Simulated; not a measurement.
**How settings change the result for twisted graphene monolayer on bilayer, 13.17° (114 atoms)**

One fixed geometry of twisted graphene monolayer on bilayer, 13.17° (114 atoms) is solved on a ladder of settings.

Method: Kohn-Sham DFT, PBE+D3(BJ), PAW (set soft_2), plane waves.

This is a report of a sequence of runs, with most program output left out.

### 1. Starting point

The cell holds 114 atoms: 114 C. Cell: a = 10.723 Å, b = 10.723 Å, c = 20.690 Å, α = 90.0°, β = 90.0°, γ = 120.0°. It derives from C (graphene). Graphene (a = 2.46 Å) under graphene (a = 2.46 Å), monolayer on bilayer, commensurate cell of 19 unit cells a layer, twist 13.17 deg; facing planes 3.32, 3.37 Å apart as built; 14 Å of vacuum; minimised with a classical potential. Regions: layer 1, 38 atoms (38 C); layer 2, 38 atoms (38 C); layer 3, 38 atoms (38 C). Vacuum lies along c.

What the set-up can't give: Beside vacuum, support functions can miss their usual error bounds without a warning.

### 2. Plane-wave single point

The first run fixes the reference, at a cutoff of 420 eV.

File input.yaml:

```yaml
crystal:
  lattice:
    - [10.7229, 0.0, 0.0]
    - [-5.36145, 9.2863, 0.0]
    - [0.0, 0.0, 20.69]
  atoms:
    - { symbol: C, position: [0.17544, 0.77193, 0.33641] }
    - { symbol: C, position: [0.19298, 0.64912, 0.33637] }
    - { symbol: C, position: [0.2807, 0.03509, 0.3364] }
    - { symbol: C, position: [0.29825, 0.91228, 0.33636] }
    - { symbol: C, position: [0.12281, 0.14035, 0.33641] }
    - { symbol: C, position: [0.14035, 0.01754, 0.33637] }
    - { symbol: C, position: [0.22807, 0.40351, 0.33641] }
    - { symbol: C, position: [0.24561, 0.2807, 0.33636] }
    - { symbol: C, position: [0.33333, 0.66667, 0.33641] }
    - { symbol: C, position: [0.35088, 0.54386, 0.33637] }
    - { symbol: C, position: [0.4386, 0.92982, 0.3364] }
    - { symbol: C, position: [0.45614, 0.80702, 0.33637] }
    - { symbol: C, position: [0.38596, 0.29825, 0.3364] }
    - { symbol: C, position: [0.40351, 0.17544, 0.33635] }
    - { symbol: C, position: [0.49123, 0.5614, 0.3364] }
    - { symbol: C, position: [0.50877, 0.4386, 0.33635] }
    - { symbol: C, position: [0.59649, 0.82456, 0.33641] }
    - { symbol: C, position: [0.61404, 0.70175, 0.33636] }
    - { symbol: C, position: [0.70175, 0.08772, 0.3364] }
    - { symbol: C, position: [0.7193, 0.96491, 0.33636] }
    - { symbol: C, position: [0.54386, 0.19298, 0.33639] }
    - { symbol: C, position: [0.5614, 0.07018, 0.33635] }
    - { symbol: C, position: [0.64912, 0.45614, 0.33639] }
    - { symbol: C, position: [0.66667, 0.33333, 0.33634] }
    - { symbol: C, position: [0.75439, 0.7193, 0.3364] }
    - { symbol: C, position: [0.77193, 0.59649, 0.33635] }
    - { symbol: C, position: [0.85965, 0.98246, 0.33641] }
    - { symbol: C, position: [0.87719, 0.85965, 0.33637] }
    - { symbol: C, position: [0.80702, 0.35088, 0.33639] }
    - { symbol: C, position: [0.82456, 0.22807, 0.33635] }
    - { symbol: C, position: [0.91228, 0.61404, 0.3364] }
    - { symbol: C, position: [0.92982, 0.49123, 0.33635] }
    - { symbol: C, position: [0.01754, 0.87719, 0.33641] }
    - { symbol: C, position: [0.03509, 0.75439, 0.33636] }
    - { symbol: C, position: [0.96491, 0.24561, 0.3364] }
    - { symbol: C, position: [0.98246, 0.12281, 0.33637] }
    - { symbol: C, position: [0.07018, 0.50877, 0.3364] }
    - { symbol: C, position: [0.08772, 0.38596, 0.33636] }
    - { symbol: C, position: [0.29825, 0.91228, 0.49951] }
    - { symbol: C, position: [0.3158, 0.78947, 0.49947] }
    - { symbol: C, position: [0.40351, 0.17543, 0.49943] }
    - { symbol: C, position: [0.42106, 0.05263, 0.49941] }
    - { symbol: C, position: [0.24561, 0.28069, 0.4995] }
    - { symbol: C, position: [0.26316, 0.15788, 0.49946] }
    - { symbol: C, position: [0.35087, 0.54385, 0.49953] }
    - { symbol: C, position: [0.36842, 0.42104, 0.49944] }
    - { symbol: C, position: [0.45615, 0.80702, 0.49953] }
    - { symbol: C, position: [0.47368, 0.68421, 0.49947] }
    - { symbol: C, position: [0.56142, 0.07018, 0.49944] }
    - { symbol: C, position: [0.57896, 0.94737, 0.49944] }
    - { symbol: C, position: [0.50876, 0.43858, 0.49944] }
    - { symbol: C, position: [0.52632, 0.31578, 0.49935] }
    - { symbol: C, position: [0.61403, 0.70175, 0.49951] }
    - { symbol: C, position: [0.63157, 0.57894, 0.49941] }
    - { symbol: C, position: [0.71931, 0.96492, 0.4995] }
    - { symbol: C, position: [0.73684, 0.8421, 0.49948] }
    - { symbol: C, position: [0.82457, 0.22808, 0.49943] }
    - { symbol: C, position: [0.84212, 0.10527, 0.49946] }
    - { symbol: C, position: [0.66667, 0.33333, 0.49937] }
    - { symbol: C, position: [0.68422, 0.21053, 0.49935] }
    - { symbol: C, position: [0.77192, 0.59649, 0.49943] }
    - { symbol: C, position: [0.78947, 0.47369, 0.49935] }
    - { symbol: C, position: [0.87719, 0.85965, 0.49951] }
    - { symbol: C, position: [0.89473, 0.73684, 0.49946] }
    - { symbol: C, position: [0.98246, 0.12281, 0.49951] }
    - { symbol: C, position: [0.0, 0.0, 0.49951] }
    - { symbol: C, position: [0.92982, 0.49124, 0.49944] }
    - { symbol: C, position: [0.94738, 0.36843, 0.49941] }
    - { symbol: C, position: [0.03509, 0.75439, 0.4995] }
    - { symbol: C, position: [0.05263, 0.63158, 0.49944] }
    - { symbol: C, position: [0.14035, 0.01754, 0.49951] }
    - { symbol: C, position: [0.1579, 0.89473, 0.49948] }
    - { symbol: C, position: [0.08772, 0.38597, 0.49951] }
    - { symbol: C, position: [0.10527, 0.26316, 0.49948] }
    - { symbol: C, position: [0.19298, 0.64913, 0.49953] }
    - { symbol: C, position: [0.21053, 0.52632, 0.49947] }
    - { symbol: C, position: [0.24561, 0.96492, 0.66292] }
    - { symbol: C, position: [0.22807, 0.82456, 0.6629] }
    [... 30 atom lines left out ...]
    - { symbol: C, position: [0.92982, 0.43859, 0.66301] }
    - { symbol: C, position: [0.91227, 0.29823, 0.66299] }
    - { symbol: C, position: [0.08772, 0.70175, 0.66293] }
    - { symbol: C, position: [0.07017, 0.56139, 0.66293] }
    - { symbol: C, position: [0.03508, 0.2807, 0.66292] }
    - { symbol: C, position: [0.01754, 0.14035, 0.66291] }
kpoints:
  mp_grid: { grid: [3, 3, 1] }
hamiltonian:
  xc: pbe
  dispersion: d3bj
scf:
  occupations: { method: fermi_dirac, width: 0.05 }
output:
  forces: true
  populations: true
  dos:
    method: { smearing: { sigma: 0.1 } }
    de: 0.1
    projected:
      site_lists:
        C: [C]
        layer_1: [0, 1, 2, 3, 4, 5, 6, 7, 8, 9, 10, 11, 12, 13, 14, 15, 16, 17, 18, 19, 20, 21, 22, 23, 24, 25, 26, 27, 28, 29, 30, 31, 32, 33, 34, 35, 36, 37]
        layer_2: [38, 39, 40, 41, 42, 43, 44, 45, 46, 47, 48, 49, 50, 51, 52, 53, 54, 55, 56, 57, 58, 59, 60, 61, 62, 63, 64, 65, 66, 67, 68, 69, 70, 71, 72, 73, 74, 75]
        layer_3: [76, 77, 78, 79, 80, 81, 82, 83, 84, 85, 86, 87, 88, 89, 90, 91, 92, 93, 94, 95, 96, 97, 98, 99, 100, 101, 102, 103, 104, 105, 106, 107, 108, 109, 110, 111, 112, 113]
  eigenvalues: true
  write_density: true
  write_potential: true
  volumetric_format: npy
  elf: true
```

The run is started by

```console
dft run input.yaml --threads 4 --pin off --max-ram 8192MiB --backend cpu --events-out ev --progress --plain --runs-dir out
```

Wall time 2.1 min (4 threads of Intel Xeon Platinum 8488C (Sapphire Rapids), shared host); peak memory 6.2 GiB.

The program notes that it cut back its work space to fit the memory limit, positions were snapped to a detected symmetry and the exchange-correlation potential is rough where the density is thin.

Read from the output:

```yaml
free_energy: -28621.0855 eV
free_energy_per_atom: -251.0622 eV/atom
scf_cycles: 8
r_m_s_force_component: 0.01546 eV/Å
longest_force: 0.05645 eV/Å
fermi_energy: 1.226 eV
levels_partly_filled_by_over_2_per_cent: 4
potential_in_mid_vacuum_over_the_fermi_level: 4.271 eV
potential_4p5_a_over_the_upper_face: 4.275 eV
potential_4p5_a_under_the_lower_face: 4.267 eV
spilling_of_the_projection: 0.009384
```

The r.m.s. force component of 0.015 eV/Å sets the scale for the differences below.

### 3. Support functions low

The cell is solved in localised support functions. The level low gives here a grid of 48×48×96 points and a radius of 3.48 Å.

This step: Kohn-Sham DFT, PBE+D3(BJ), PAW (set soft_2), localised support functions (low).

input.yaml, the sections that differ from step 2:

```yaml
scf:
  occupations: { method: fermi_dirac, width: 0.05 }
  eigensolver: { kind: { support_functions: { accuracy: low } } }
  mixing: { beta: 0.4 }
  max_iter: 150
output:
  forces: true
  eigenvalues: true
# crystal, kpoints, hamiltonian: as in step 2
```

Wall time 2.3 min (4 threads); peak memory 3.8 GiB; 8.8 min of CPU time.

The program notes that the band table was not solved further than the SCF left it and it switched symmetry off.

Keys that differ from the reference: support_functions.accuracy = "low", scf.max_iter = 150 and scf.mixing.beta = 0.4.

Forces differ from the reference by 1.6 meV/Å r.m.s.; the energy by -3.8 meV/atom.

### 4. Γ point alone

Dropping to Γ tests how far the cell itself samples the zone.

This step: Kohn-Sham DFT, PBE+D3(BJ), PAW (set soft_2), plane waves.

File input.yaml:

```yaml
crystal:
  lattice:
    - [10.7229, 0.0, 0.0]
    - [-5.36145, 9.2863, 0.0]
    - [0.0, 0.0, 20.69]
  atoms:
    [... the 114 atom lines of step 2 ...]
kpoints:
  mp_grid: { grid: [1, 1, 1] }
hamiltonian:
  xc: pbe
  dispersion: d3bj
scf:
  occupations: { method: fermi_dirac, width: 0.05 }
output:
  forces: true
  populations: true
  dos:
    method: { smearing: { sigma: 0.1 } }
    de: 0.1
    projected:
      site_lists:
        C: [C]
        layer_1: [0, 1, 2, 3, 4, 5, 6, 7, 8, 9, 10, 11, 12, 13, 14, 15, 16, 17, 18, 19, 20, 21, 22, 23, 24, 25, 26, 27, 28, 29, 30, 31, 32, 33, 34, 35, 36, 37]
        layer_2: [38, 39, 40, 41, 42, 43, 44, 45, 46, 47, 48, 49, 50, 51, 52, 53, 54, 55, 56, 57, 58, 59, 60, 61, 62, 63, 64, 65, 66, 67, 68, 69, 70, 71, 72, 73, 74, 75]
        layer_3: [76, 77, 78, 79, 80, 81, 82, 83, 84, 85, 86, 87, 88, 89, 90, 91, 92, 93, 94, 95, 96, 97, 98, 99, 100, 101, 102, 103, 104, 105, 106, 107, 108, 109, 110, 111, 112, 113]
  eigenvalues: true
```

It took 22 s on 4 threads; peak memory 2.2 GiB; 82 s of CPU time.

Forces differ from the reference by 11 meV/Å r.m.s.; the energy by -51 meV/atom. The setting is coarser than the default on purpose.

### 5. Cutoff 350 eV

The basis is cut, and this run measures the price in accuracy. It goes from 420 to 350 eV.

input.yaml: that of step 4 with these lines changed.

```diff
@@ -8,3 +8,3 @@
 kpoints:
-  mp_grid: { grid: [1, 1, 1] }
+  mp_grid: { grid: [3, 3, 1] }
 hamiltonian:
@@ -18,3 +18,3 @@
   dos:
-    method: { smearing: { sigma: 0.1 } }
+    method: { smearing: { sigma: 0.15 } }
     de: 0.1
@@ -27 +27,3 @@
   eigenvalues: true
+basis:
+  ecutwfc: "350 eV"
```

Run time: 80 s. Hardware: 4 threads; peak memory 6 GiB; 5.1 min of CPU time.

The program notes that the cutoff lies under the one recommended for these potentials.

Forces differ from the reference by 0.65 meV/Å r.m.s.; the energy by +26 meV/atom.

### 6. Support functions medium

The level medium is asked for. Here it resolves to the same grid and radius as in the run with support functions low, so the basis is not new.

This step: Kohn-Sham DFT, PBE+D3(BJ), PAW (set soft_2), localised support functions (medium).

input.yaml, the sections that differ from step 5:

```yaml
scf:
  occupations: { method: fermi_dirac, width: 0.05 }
  eigensolver: { kind: { support_functions: { accuracy: medium } } }
  mixing: { beta: 0.4 }
  max_iter: 150
output:
  forces: true
  eigenvalues: true
# crystal, kpoints, hamiltonian: as in step 5
# basis: removed
```

The job ended after 2.5 min (4 threads; peak memory 3.9 GiB; 9.6 min of CPU time).

Keys that differ from the reference: support_functions.accuracy = "medium", scf.max_iter = 150 and scf.mixing.beta = 0.4.

Forces differ from the reference by 1.6 meV/Å r.m.s.; the energy by -3.8 meV/atom.

### 7. What each setting buys

Differences are against the plane-wave reference (Kohn-Sham DFT, PBE+D3(BJ), PAW (set soft_2), plane waves), whose r.m.s. force component is 0.0155 eV/Å. Energies are set beside the reference only for runs with its functional, potentials and electron count. Times are for 4 threads of Intel Xeon Platinum 8488C (Sapphire Rapids), shared host. The reference's time includes the DOS, ELF and grids, which some other runs skip.

| run | Δ force, r.m.s. (meV/Å) | Δ energy (meV/atom) | cycles | time | host memory (GiB) |
| --- | --- | --- | --- | --- | --- |
| reference | - | - | 8 | 2.1 min | 6.2 |
| support functions low | 1.59 | -3.83 | 11 | 2.3 min | 3.8 |
| Γ point alone | 10.9 | -50.5 | 9 | 22 s | 2.2 |
| cutoff 350 eV | 0.647 | 25.8 | 8 | 80 s | 6.0 |
| support functions medium | 1.58 | -3.83 | 12 | 2.5 min | 3.9 |

### 8. What the reference run shows

The comparisons rest on this run, so its electronic structure is set out here.

The mean of these charges, 0.038 e, is only the charge that the projection spills.

Löwdin charges by element (they lack the spilled electrons, 0.038 e an atom on average):

| element | coordination | atoms | mean charge (e) | spread | least | most |
| --- | --- | --- | --- | --- | --- | --- |
| C | all | 114 | 0.0375 | 0.0028 | 0.0313 | 0.0409 |

By region:

| region | atoms | mean length of the force (eV/Å) |
| --- | --- | --- |
| layer 1 | 38 | 0.027 |
| layer 2 | 38 | 0.029 |
| layer 3 | 38 | 0.019 |

States in the cell by windows of 1 eV, zero at the Fermi level; the larger projections on atomic orbitals stand beside the total:

| from (eV) | to (eV) | total | C p | layer 3 | layer 1 | layer 2 | C s |
| --- | --- | --- | --- | --- | --- | --- | --- |
| -10 | -9 | 26.4 | 20.6 | 8.8 | 8.7 | 8.8 | 5.6 |
| -9 | -8 | 22.9 | 20.1 | 7.4 | 7.6 | 7.7 | 2.6 |
| -8 | -7 | 39.5 | 35.7 | 13.1 | 13.0 | 12.9 | 3.4 |
| -7 | -6 | 55.0 | 52.3 | 18.1 | 18.4 | 18.1 | 2.3 |
| -6 | -5 | 34.1 | 33.4 | 11.4 | 11.2 | 11.3 | 0.5 |
| -5 | -4 | 35.7 | 34.8 | 11.9 | 11.9 | 11.8 | 0.8 |
| -4 | -3 | 30.1 | 29.9 | 10.0 | 10.1 | 10.0 | 0.1 |
| -3 | -2 | 26.1 | 26.0 | 8.4 | 8.9 | 8.7 | 0.0 |
| -2 | -1 | 12.8 | 12.8 | 4.5 | 4.0 | 4.3 | 0.0 |
| -1 | 0 | 3.1 | 3.1 | 0.9 | 0.9 | 1.2 | 0.0 |
| 0 | 1 | 3.0 | 2.9 | 1.1 | 0.9 | 1.0 | 0.0 |
| 1 | 2 | 20.0 | 19.3 | 6.2 | 7.1 | 6.0 | 0.0 |
| 2 | 3 | 17.2 | 16.6 | 5.5 | 5.3 | 5.9 | 0.0 |
| 3 | 4 | 19.0 | 15.0 | 5.3 | 4.6 | 5.1 | 0.0 |
| 4 | 5 | 22.5 | 12.2 | 3.7 | 4.5 | 4.0 | 0.0 |

Between -20 and -10 eV lie 170 more states.

The levels nearest the highest filled one (over half full), pooled over k-points and spins:

| level less the highest filled one (eV) | occupation |
| --- | --- |
| -1.25 | 2 |
| -1.08 | 2 |
| -1.05 | 2 |
| -0.828 | 2 |
| -0.303 | 2.00 |
| 0 | 1.10 |
| 0.0119 | 0.98 |
| 0.0119 | 0.98 |
| 0.0159 | 0.941 |
| 0.335 | 0.003 |
| 0.930 | 0 |
| 1.05 | 0 |

Planar average of the electrostatic potential energy along the normal, with the Fermi level as zero, after a running mean with a triangular window 4 Å wide at its base:

| height (Å) | potential energy (eV) |
| --- | --- |
| 0.0 | 4.27 |
| 0.6 | 4.27 |
| 1.1 | 4.27 |
| 1.7 | 4.27 |
| 2.3 | 4.27 |
| 2.9 | 4.27 |
| 3.6 | 4.25 |
| 4.2 | 4.12 |
| 4.7 | 3.23 |
| 5.3 | 0.38 |
| 5.9 | -3.49 |
| 6.5 | -7.17 |
| 7.0 | -8.67 |
| 7.6 | -6.41 |
| 8.2 | -3.67 |
| 8.8 | -3.00 |
| 9.3 | -4.60 |
| 9.9 | -7.62 |
| 10.6 | -8.14 |
| 11.2 | -5.20 |
| 11.8 | -3.10 |
| 12.4 | -3.28 |
| 12.9 | -5.68 |
| 13.5 | -8.42 |
| 14.1 | -7.81 |
| 14.7 | -4.36 |
| 15.2 | -0.45 |
| 15.8 | 2.78 |
| 16.4 | 4.05 |
| 17.0 | 4.25 |
| 17.7 | 4.27 |
| 18.2 | 4.27 |
| 18.8 | 4.27 |
| 19.4 | 4.27 |
| 20.0 | 4.27 |
| 20.5 | 4.27 |

(Continued in part 2 of 2.)

[Logs are printed without paths, hosts, clocks, repeated set-up lines and the standing remarks that a program may print on its own settings, such as how far it seeks lower states.]

[Hosts, paths, dates, database ids (printed as entryN), source tags and the programs' standing remarks are cut or masked in the printed files.]
